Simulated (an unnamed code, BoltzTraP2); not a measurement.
# HgGeS2 (invented, CuAu-ordered zincblende type): deformation potentials from strained cells

What does a small strain do to the gap and valleys of HgGeS2 (invented, CuAu-ordered zincblende type)? The cell was relaxed beforehand at this level; its volume lies 40.5 % over that of the starting entry.

Main program and level: unnamed code; DFT PBE, scalar-relativistic, plane waves, PAW.

## (1) Starting point

The structure is tetragonal, space group P-4m2 (No. 115). Conventional cell: a = 4.303 Å, b = 4.303 Å, c = 5.987 Å, α = 90.00°, β = 90.00°, γ = 90.00°. Hg has 4 S at 2.61 Å nearest. Nearest to Ge lie 4 S at 2.64 Å. Nearest to S lie 2 Hg at 2.61 Å and 2 Ge at 2.64 Å. Farther neighbours and most contacts between anions are not listed.

## (2) Tight relaxation

The runs that follow take small differences, which need a base closer to rest than an ordinary relaxation gives.

input.yaml

```yaml
crystal:
  lattice:
    - [4.3030045636, 0.0, 0.0]
    - [0.0, 4.3030045636, 0.0]
    - [0.0, 0.0, 5.9867007593]
  atoms:
    - { symbol: Hg, position: [0.0, 0.0, 0.0] }
    - { symbol: Ge, position: [0.5, 0.5, 0.5] }
    - { symbol: S, position: [0.0, 0.5, 0.2457247746] }
    - { symbol: S, position: [0.5, 0.0, 0.7542752254] }
kpoints:
  mp_grid: { grid: [8, 8, 6] }
hamiltonian:
  xc: pbe
scf:
  occupations: { method: gaussian, width: 0.01 }
output:
  forces: true
  stress: true
  eigenvalues: true
relax:
  adjacent_minimum: "off"
  f_tol: 0.001
  max_steps: 60
  cell: { stress_tol: 0.01 }
```

Command:

```
> dft run input.yaml --threads 2 --pin off --max-ram 5120MiB --backend cpu --events-out ev --progress --plain --runs-dir out
```

Numbers of over 12 decimals in the logs are rounded to 6 here.

The program printed:

```text
Engine: dft, aarch64-unknown-linux-gnu
Pseudopotentials: kind: paw
Pseudopotential: Hg, paw, valence charge 20, recommended cutoff 420 eV (normal), Hg.paw
Pseudopotential: Ge, paw, valence charge 14, recommended cutoff 420 eV (normal), Ge.paw
Pseudopotential: S, paw, valence charge 6, recommended cutoff 420 eV (normal), S.paw
Functional definition: PBE
  parameter kappa = 0.804
[...]
F+E_penalty+E_count = -19912.72239243 eV   max|allowed force component| = 6.212e-4 eV/Å   (the final SCF, on the basis selected at the relaxed cell)
  cell:  # Å, volume = 110.8327 Å³
    - [4.298236, 0, 0]
    - [0, 4.298236, 0.0]
    - [0, 0.0, 5.999119]
  atoms:
    - { symbol: Hg, position: [0, 0, 0] }
    - { symbol: Ge, position: [0.5, 0.5, 0.500000] }
    - { symbol: S, position: [0, 0.5, 0.245569] }
    - { symbol: S, position: [0.5, 0, 0.754431] }
[key lines of the parts left out:]
SCF converged after 7 iterations
Free energy (F): -19912.722392 eV
Fermi energy:    6.456211 eV
P = ⅓ Tr σ = 0.0020 GPa (0.020 kbar)
```

It took 38 s on 2 threads of Arm Neoverse V2, shared host; peak memory 0.46 GiB.

Step by step:

```csv
step,energy less that of the first step (eV),largest force component (eV/Å),pressure (GPa),volume (Å³)
1,0.0000,0.0041,-0.01,110.85
2,0.0000,0.0005,0.00,110.83
3,0.0000,0.0018,0.01,110.82
4,0.0000,0.0006,0.00,110.83
5*,0.0000,0.0006,0.00,110.83
```

Relaxation steps marked * repeat the geometry before them on a plane-wave basis chosen anew for their cell, so energy and pressure can jump there.

The run keeps the 8 symmetry operations that it works with, so distortions that break them were not tested.

```csv
"conventional cell, symmetrised",before,after,change
a (Å),4.303,4.298,-0.1 %
b (Å),4.303,4.298,-0.1 %
c (Å),5.987,5.999,+0.2 %
volume (Å³/atom),27.71,27.71,-0.0 %
```

The relaxed structure:

```xyz
4
Lattice="4.2982 0.0000 0.0000 0.0000 4.2982 0.0000 0.0000 0.0000 5.9991" Properties=species:S:1:pos:R:3 pbc="T T T"
Hg    0.0000    0.0000    0.0000
Ge    2.1491    2.1491    2.9996
S     0.0000    2.1491    1.4732
S     2.1491    0.0000    4.5259
```

Numbers from this step:

| Quantity | Value |
| --- | --- |
| free energy | -19912.7224 eV |
| pressure | 0.001990 GPa |
| energy per atom | -4978.1806 eV |
| volume per atom | 27.71 Å³ |
| VBM k | -0.5, -0.5, -0.5 |
| CBM k | 0, -0.5, -0.5 |
| gap on the ground-state mesh | 0.06080 eV |
| direct gap on the ground-state mesh | 1.055 eV |

The cell shrank by 0.0 % in volume.

## (3) Effective masses

The curvature is taken from levels at small steps around each extremum, in 13 directions and at two step lengths.

input.yaml

```yaml
crystal:
  lattice:
    - [4.2982356859, 0.0, 0.0]
    - [0.0, 4.2982356859, 0.0]
    - [0.0, 0.0, 5.9991186084]
  atoms:
    - { symbol: Hg, position: [0.0, 0.0, 0.0] }
    - { symbol: Ge, position: [0.5, 0.5, 0.5] }
    - { symbol: S, position: [0.0, 0.5, 0.2455688788] }
    - { symbol: S, position: [0.5, 0.0, 0.7544311212] }
kpoints:
  mp_grid: { grid: [8, 8, 6] }
hamiltonian:
  xc: pbe
scf:
  occupations: { method: gaussian, width: 0.01 }
  n_extra_bands: 10
output:
  eigenvalues: true
  eigenstates:
    kpoints:
      - [0.0, -0.5, -0.5]
      - [0.005472684, -0.5, -0.5]
      - [0.0, -0.494527316, -0.5]
      - [0.0, -0.5, -0.492361685]
      - [0.003869772, -0.496130228, -0.5]
      - [0.003869772, -0.503869772, -0.5]
      - [0.003869772, -0.5, -0.494598896]
      - [0.003869772, -0.5, -0.505401104]
      [... 257 more points cut here ...]
checkpoint:
  read: start.run
  write: ck
  compress: false
  write_wavefunctions: false
  write_every: 100000
```

The program printed:

```text
Warning: checkpoint.read: basis.xc_grid differs: saved 2, current 1 (points along each axis for each point of the dense box; where the key is left out runs that use forces, runs that use the stress, dielectric runs by a finite field, finite-displacement phonons, runs of phonons.displacement_patterns under a GGA or a meta-GGA, phonons by method: dfpt, dielectric runs by the response, runs on support functions, runs on [...]
[...]
--- Band table (eV; the first three rows and the last of 60) ---
  k-point 0: bands = [... 19 lower, 3.2310, 4.7335, 4.8351, 4.8351, 7.0520, 7.1922, 8.9407, 8.9407, ... 6 higher]
  k-point 1: bands = [... 19 lower, 2.8496, 4.6903, 4.6903, 5.0730, 7.0090, 7.3051, 9.0999, 9.0999, ... 6 higher]
  k-point 2: bands = [... 19 lower, 2.9981, 4.3775, 4.3775, 5.5583, 6.8987, 7.6105, 9.4325, 9.4325, ... 6 higher]
  k-point 59: bands = [... 19 lower, 2.5915, 2.5915, 3.0113, 6.4264, 8.8726, 8.8726, 9.1334, 11.0478, ... 6 higher]
[key lines of the parts left out:]
SCF converged after 3 iterations
Free energy (F): -19912.722519 eV
Fermi energy:    6.456221 eV
```

Elapsed: 38 s, on 2 threads; peak memory 0.68 GiB; 76 s of CPU time.

This step gave:

```
free energy                     : -19912.7225 eV
gap                             : 0.0608 eV
least direct gap at the extrema : 1.055 eV
```

Principal masses from central differences at 0.008 and 0.03 1/Å; none where several bands meet, where no mass tensor could be fitted or where the gap at the point is too small for a parabola. Band extrema:

```csv
band,point,k1,k2,k3,valleys in the zone,degeneracy,E - E_VBM (eV),direct gap there (eV),m1 (m_e),m2 (m_e),m3 (m_e),DOS mass of one valley (m_e),conductivity mass (m_e),non-parabolicity (1/eV)
conduction,R,0,-0.5,-0.5,2,1,0.0608,1.985,0.191,0.24,0.677,0.315,0.276,-
conduction,Z,0,0,-0.5,1,1,0.3932,1.055,0.671,0.671,1.17,0.807,0.782,-
conduction,M,-0.5,-0.5,0,1,2,1.046,1.409,-,-,-,-,-,-
valence,A,-0.5,-0.5,-0.5,1,1,0,2.446,0.957,0.957,1.11,1,1,-
valence,"(0.27,-0.5,0)",0.2738,-0.5,0,4,1,-0.2241,1.702,0.756,0.995,16,2.29,1.26,-
```

The refined gap is 0.061 eV, within a few meV of the value on the ground-state mesh. Spin–orbit coupling is left out, and with these heavy atoms it can move the edges and change the masses.

## (4) Strained cell: uniform, +0.5 %

Uniform scaling of the cell gives the volume potentials and the stiffness against it.

The cell differs from the one that the last finished run ended in (a 4.298 → 4.320 Å, b 4.298 → 4.320 Å, c 5.999 → 6.029 Å).

input.yaml

```yaml
crystal:
  lattice:
    - [4.3197268644, 0.0, 0.0]
    - [0.0, 4.3197268644, 0.0]
    - [0.0, 0.0, 6.0291142014]
  atoms:
    - { symbol: Hg, position: [0.0, 0.0, 0.0] }
    - { symbol: Ge, position: [0.5, 0.5, 0.5] }
    - { symbol: S, position: [0.0, 0.5, 0.2455688788] }
    - { symbol: S, position: [0.5, 0.0, 0.7544311212] }
kpoints:
  mp_grid: { grid: [6, 6, 6] }
hamiltonian:
  xc: pbe
scf:
  occupations: { method: gaussian, width: 0.01 }
  n_extra_bands: 7
output:
  forces: true
  stress: true
  eigenvalues: true
  eigenstates:
    kpoints: [[0.0, 0.5, 0.5], [0.5, 0.0, 0.5], [0.0, 0.0, 0.5], [0.5, 0.5, 0.5]]
  write_potential: true
  volumetric_format: npy
relax:
  adjacent_minimum: "off"
  f_tol: 0.002
  max_steps: 30
```

The program printed:

```text
[...]
k-point 39: bands = [... 19 lower, 2.4760, 2.4760, 2.8898, 6.2120, 8.6714, 8.6714, 8.8942, 10.8029, ... 3 higher]
--- Relaxed structure (2 steps of the walk, 2 accepted, 0 SCFs on fresh bases) ---
  F+E_penalty+E_count = -19912.71826288 eV   max|allowed force component| = 4.921e-4 eV/Å
  atoms:
    - { symbol: Hg, position: [0, 0.0, 0.0] }
    - { symbol: Ge, position: [0.5, 0.5, 0.5] }
    - { symbol: S, position: [0, 0.5, 0.245500] }
    - { symbol: S, position: [0.5, 0.0, 0.754500] }
[key lines of the parts left out:]
SCF converged after 4 iterations
Free energy (F): -19912.718263 eV
Fermi energy:    6.250103 eV
P = ⅓ Tr σ = -0.6599 GPa (-6.599 kbar)
```

Wall time 12 s (2 threads); peak memory 0.42 GiB.

Hardly anything moved in the relaxation; the energy changed by under 0.2 meV an atom.

From the run's Fermi level; bands 1 to 23 are filled. Levels at the listed points:

```csv
k1,k2,k3,band 21 (eV),band 22 (eV),band 23 (eV),band 24 (eV),band 25 (eV),band 26 (eV)
0,0.5,0.5,-2.114,-1.963,-1.91,0.039,2.534,2.805
0.5,0,0.5,-2.114,-1.963,-1.91,0.039,2.534,2.805
0,0,0.5,-2.212,-2.212,-0.682,0.3838,1.38,2.952
0.5,0.5,0.5,-3.774,-3.36,-0.0381,2.421,2.421,2.644
```

The pressure is -0.66 GPa.

## (5) Strained cell: uniform, -0.5 %

The same strain reversed: the difference of the two runs gives the linear term.

The cell differs from the one that the last finished run ended in (a 4.320 → 4.277 Å, b 4.320 → 4.277 Å, c 6.029 → 5.969 Å).

input.yaml, as its differences from that of step 4:

```diff
@@ -2,5 +2,5 @@
   lattice:
-    - [4.3197268644, 0.0, 0.0]
-    - [0.0, 4.3197268644, 0.0]
-    - [0.0, 0.0, 6.0291142014]
+    - [4.2767445075, 0.0, 0.0]
+    - [0.0, 4.2767445075, 0.0]
+    - [0.0, 0.0, 5.9691230153]
   atoms:
```

The program printed:

```text
[...]
Crystal: 4 atoms, lattice volume = 109.179 Å³
Basis set: ecut = 420 eV, 2131 PW (Γ), exchange–correlation on 60×60×80 points (8 copies of the dense FFT grid, shifted against one another)
Bands: 30, of which v1, the nominal top of the filled ones, is band 23 counted from 1 (22 counted from 0)
Symmetry: 8 space group operations
[...]
k-point 39: bands = [... 19 lower, 2.7093, 2.7093, 3.1350, 6.6480, 9.0785, 9.0785, 9.3741, 11.2988, ... 3 higher]
--- Relaxed structure (2 steps of the walk, 2 accepted, 0 SCFs on fresh bases) ---
  F+E_penalty+E_count = -19912.71806293 eV   max|allowed force component| = 9.539e-4 eV/Å
  atoms:
    - { symbol: Hg, position: [0, 0.0, 0.0] }
    - { symbol: Ge, position: [0.5, 0.5, 0.5] }
    - { symbol: S, position: [0, 0.5, 0.245752] }
    - { symbol: S, position: [0.5, 0.0, 0.754248] }
[key lines of the parts left out:]
SCF converged after 4 iterations
Free energy (F): -19912.718063 eV
Fermi energy:    6.667385 eV
P = ⅓ Tr σ = 0.7150 GPa (7.150 kbar)
```

The job ended after 11 s (2 threads; peak memory 0.42 GiB; 21 s of CPU time).

Hardly anything moved in the relaxation; the energy changed by under 0.2 meV an atom.

From the run's Fermi level; bands 1 to 23 are filled. Levels at the listed points:

```csv
k1,k2,k3,band 21 (eV),band 22 (eV),band 23 (eV),band 24 (eV),band 25 (eV),band 26 (eV)
0,0.5,0.5,-2.207,-2.016,-1.999,0.0209,2.522,2.795
0.5,0,0.5,-2.207,-2.016,-1.999,0.0209,2.522,2.795
0,0,0.5,-2.317,-2.317,-0.7032,0.3397,1.387,2.864
0.5,0.5,0.5,-3.958,-3.532,-0.0193,2.411,2.411,2.707
```

The pressure is 0.72 GPa.

## (6) Strained cell: along x, +0.5 %

A stretch along x gives the potentials and stresses for that axis.

The cell differs from the one that the last finished run ended in (a 4.277 → 4.320 Å, b 4.277 → 4.298 Å, c 5.969 → 5.999 Å).

input.yaml, as its differences from that of step 5:

```diff
@@ -2,5 +2,5 @@
   lattice:
-    - [4.2767445075, 0.0, 0.0]
-    - [0.0, 4.2767445075, 0.0]
-    - [0.0, 0.0, 5.9691230153]
+    - [4.3197268644, 0.0, 0.0]
+    - [0.0, 4.2982356859, 0.0]
+    - [0.0, 0.0, 5.9991186084]
   atoms:
```

The program printed:

```text
[...]
Crystal: 4 atoms, lattice volume = 111.387 Å³
Basis set: ecut = 420 eV, 2173 PW (Γ), exchange–correlation on 60×60×90 points (8 copies of the dense FFT grid, shifted against one another)
Bands: 30, of which v1, the nominal top of the filled ones, is band 23 counted from 1 (22 counted from 0)
Symmetry: 4 space group operations
[...]
k-point 63: bands = [... 19 lower, 2.5459, 2.5593, 2.9726, 6.3625, 8.8083, 8.8197, 9.0561, 10.9714, ... 3 higher]
--- Relaxed structure (4 steps of the walk, 4 accepted, 0 SCFs on fresh bases) ---
  F+E_penalty+E_count = -19912.72124860 eV   max|allowed force component| = 5.348e-5 eV/Å
  atoms:
    - { symbol: Hg, position: [0.0, 0.0, -0.000260845] }
    - { symbol: Ge, position: [0.5, 0.5, 0.499531] }
    - { symbol: S, position: [0.0, 0.5, 0.245964] }
    - { symbol: S, position: [0.5, 0.0, 0.754765] }
[key lines of the parts left out:]
SCF converged after 4 iterations
Free energy (F): -19912.721249 eV
Fermi energy:    6.388442 eV
P = ⅓ Tr σ = -0.2254 GPa (-2.254 kbar)
```

The job ended after 32 s (2 threads; peak memory 0.47 GiB; 64 s of CPU time).

No atom moved by 0.005 Å in the relaxation.

From the run's Fermi level; bands 1 to 23 are filled. Levels at the listed points:

```csv
k1,k2,k3,band 21 (eV),band 22 (eV),band 23 (eV),band 24 (eV),band 25 (eV),band 26 (eV)
0,0.5,0.5,-2.146,-2.001,-1.957,0.026,2.526,2.808
0.5,0,0.5,-2.133,-1.967,-1.931,0.0438,2.532,2.799
0,0,0.5,-2.268,-2.234,-0.6928,0.3699,1.373,2.919
0.5,0.5,0.5,-3.829,-3.416,-0.026,2.42,2.431,2.668
```

## (7) Strained cell: along x, -0.5 %

The same strain reversed: the difference of the two runs gives the linear term.

The cell differs from the one that the last finished run ended in (a 4.320 → 4.277 Å).

input.yaml, as its differences from that of step 6:

```diff
@@ -2,3 +2,3 @@
   lattice:
-    - [4.3197268644, 0.0, 0.0]
+    - [4.2767445075, 0.0, 0.0]
     - [0.0, 4.2982356859, 0.0]
```

The program printed:

```text
[...]
Crystal: 4 atoms, lattice volume = 110.279 Å³
Basis set: ecut = 420 eV, 2149 PW (Γ), exchange–correlation on 60×60×90 points (8 copies of the dense FFT grid, shifted against one another)
Bands: 30, of which v1, the nominal top of the filled ones, is band 23 counted from 1 (22 counted from 0)
Symmetry: 4 space group operations
[...]
k-point 63: bands = [... 19 lower, 2.6240, 2.6381, 3.0505, 6.4925, 8.9254, 8.9401, 9.2090, 11.1260, ... 3 higher]
--- Relaxed structure (4 steps of the walk, 4 accepted, 0 SCFs on fresh bases) ---
  F+E_penalty+E_count = -19912.72121140 eV   max|allowed force component| = 5.529e-5 eV/Å
  atoms:
    - { symbol: Hg, position: [0.0, 0.0, 0.000300421] }
    - { symbol: Ge, position: [0.5, 0.5, 0.500487] }
    - { symbol: S, position: [0.0, 0.5, 0.245226] }
    - { symbol: S, position: [0.5, 0.0, 0.753987] }
[key lines of the parts left out:]
SCF converged after 4 iterations
Free energy (F): -19912.721211 eV
Fermi energy:    6.516857 eV
P = ⅓ Tr σ = 0.2379 GPa (2.379 kbar)
```

Wall time 32 s (2 threads); peak memory 0.47 GiB; 63 s of CPU time.

No atom moved by 0.005 Å in the relaxation.

From the run's Fermi level; bands 1 to 23 are filled. Levels at the listed points:

```csv
k1,k2,k3,band 21 (eV),band 22 (eV),band 23 (eV),band 24 (eV),band 25 (eV),band 26 (eV)
0,0.5,0.5,-2.167,-1.97,-1.941,0.0436,2.539,2.803
0.5,0,0.5,-2.178,-2.005,-1.968,0.0243,2.534,2.809
0,0,0.5,-2.285,-2.251,-0.684,0.3654,1.401,2.907
0.5,0.5,0.5,-3.879,-3.466,-0.0243,2.409,2.423,2.692
```

## (8) Strained cell: along z, +0.5 %

A stretch along z gives the potentials and stresses for that axis.

The cell differs from the one that the last finished run ended in (a 4.277 → 4.298 Å, c 5.999 → 6.029 Å).

input.yaml, as its differences from that of step 7:

```diff
@@ -2,5 +2,5 @@
   lattice:
-    - [4.2767445075, 0.0, 0.0]
+    - [4.2982356859, 0.0, 0.0]
     - [0.0, 4.2982356859, 0.0]
-    - [0.0, 0.0, 5.9991186084]
+    - [0.0, 0.0, 6.0291142014]
   atoms:
```

The program printed:

```text
[...]
Crystal: 4 atoms, lattice volume = 111.387 Å³
Basis set: ecut = 420 eV, 2165 PW (Γ), exchange–correlation on 60×60×90 points (8 copies of the dense FFT grid, shifted against one another)
Bands: 30, of which v1, the nominal top of the filled ones, is band 23 counted from 1 (22 counted from 0)
Symmetry: 8 space group operations
[...]
k-point 39: bands = [... 19 lower, 2.5535, 2.5535, 2.9662, 6.3411, 8.7899, 8.7899, 9.0438, 10.9576, ... 3 higher]
--- Relaxed structure (2 steps of the walk, 2 accepted, 0 SCFs on fresh bases) ---
  F+E_penalty+E_count = -19912.72129787 eV   max|allowed force component| = 1.785e-3 eV/Å
  atoms:
    - { symbol: Hg, position: [0.0, 0.0, 0.0] }
    - { symbol: Ge, position: [0.5, 0.5, 0.5] }
    - { symbol: S, position: [0.0, 0.5, 0.245569] }
    - { symbol: S, position: [0.5, 0.0, 0.7544311212] }
[key lines of the parts left out:]
SCF converged after 3 iterations
Free energy (F): -19912.721298 eV
Fermi energy:    6.377278 eV
P = ⅓ Tr σ = -0.2181 GPa (-2.181 kbar)
```

The job ended after 12 s (2 threads; peak memory 0.42 GiB).

(Continued in part 2 of 2.)

[Launcher and loader lines and one remark on files are left out of these logs.]

[Logs are printed without paths, hosts, clocks, repeated set-up lines and the standing remarks that a program may print on its own settings, such as how far it seeks lower states.]

[Hosts, paths, dates, database ids (printed as entryN), source tags and the programs' standing remarks are cut or masked in the printed files.]
